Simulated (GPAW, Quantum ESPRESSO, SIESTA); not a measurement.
## zincblende CdTe: pressure against volume, fitted and tested on a withheld row

System: zincblende CdTe, 1 Cd and 1 Te in the cell, space group F-43m.

Method: Kohn-Sham DFT, PBE, GBRV 1.5 ultrasoft pseudopotentials, plane waves (Quantum ESPRESSO 7.5). Settings shared by all rows: setting pp gbrv-pbe-1.5, setting xc PBE, setting ecut 45, setting ecutrho 270, setting stress on, setting alpha 0.7, setting mix plain, setting width 0.01, setting sym 1, setting ε 1.00e-8, setting k (6, 6, 6), 6×6×6 k-mesh.

Each row is one run; the cell is scaled evenly and the fractional positions agree within 0.0002.

The table, with one value held back (times on 2 MPI ranks of Arm Neoverse N1, shared host):

```
volume (Å³/atom)  pressure (GPa)  time
          33.515           3.563  14 s
          34.244           2.494  14 s
          34.972               ?  14 s
          35.701           0.712  14 s
          36.429          -0.029  14 s
          37.158          -0.694  15 s
          37.886          -1.295  15 s
          38.615          -1.831  12 s
          39.344          -2.276  15 s
```

Fit the rows given and predict the pressure at volume = 34.972 Å³/atom.

**Law.** The bulk modulus is B = −dP/d ln V, and it changes with volume, so the pressure is fitted as a parabola in u = ln(V/36.429). In symbols, P = c0 + c1 u + c2 u², with pressure in GPa.

**Fit.** Least squares on 8 rows gives c0 = -0.033124, c1 = -35.76 and c2 = 86.5312.

```csv
volume (Å³/atom),u,computed,fit,computed − fit
33.515,-0.083372,3.563,3.5497,0.0133
34.244,-0.061854,2.494,2.5098,-0.0158
35.701,-0.020186,0.712,0.7240,-0.0120
36.429,0,-0.029,-0.0331,0.0041
37.158,0.019814,-0.694,-0.7077,0.0137
37.886,0.039216,-1.295,-1.3024,0.0074
38.615,0.058276,-1.831,-1.8232,-0.0078
39.344,0.076978,-2.276,-2.2731,-0.0029
```

At V = 36.429, where u = 0, the slope gives B = −dP/d ln V = 35.8 GPa. The fit crosses zero pressure at u = -9.2e-4, V = 36.4 Å³/atom.

**Prediction.** At volume = 34.972 Å³/atom, u = -0.040817, so the law predicts 1.5707 GPa. The computed value is 1.557 GPa, 0.0137 below the prediction (0.9 % of it). The row lies between fitted rows, so this is an interpolation. The miss is 1.3 times the rms residual of the fit, 0.0106.

[Logs are printed without paths, hosts, clocks, repeated set-up lines and the standing remarks that a program may print on its own settings, such as how far it seeks lower states.]

[Hosts, paths, dates, database ids (printed as entryN), source tags and the programs' standing remarks are cut or masked in the printed files.]
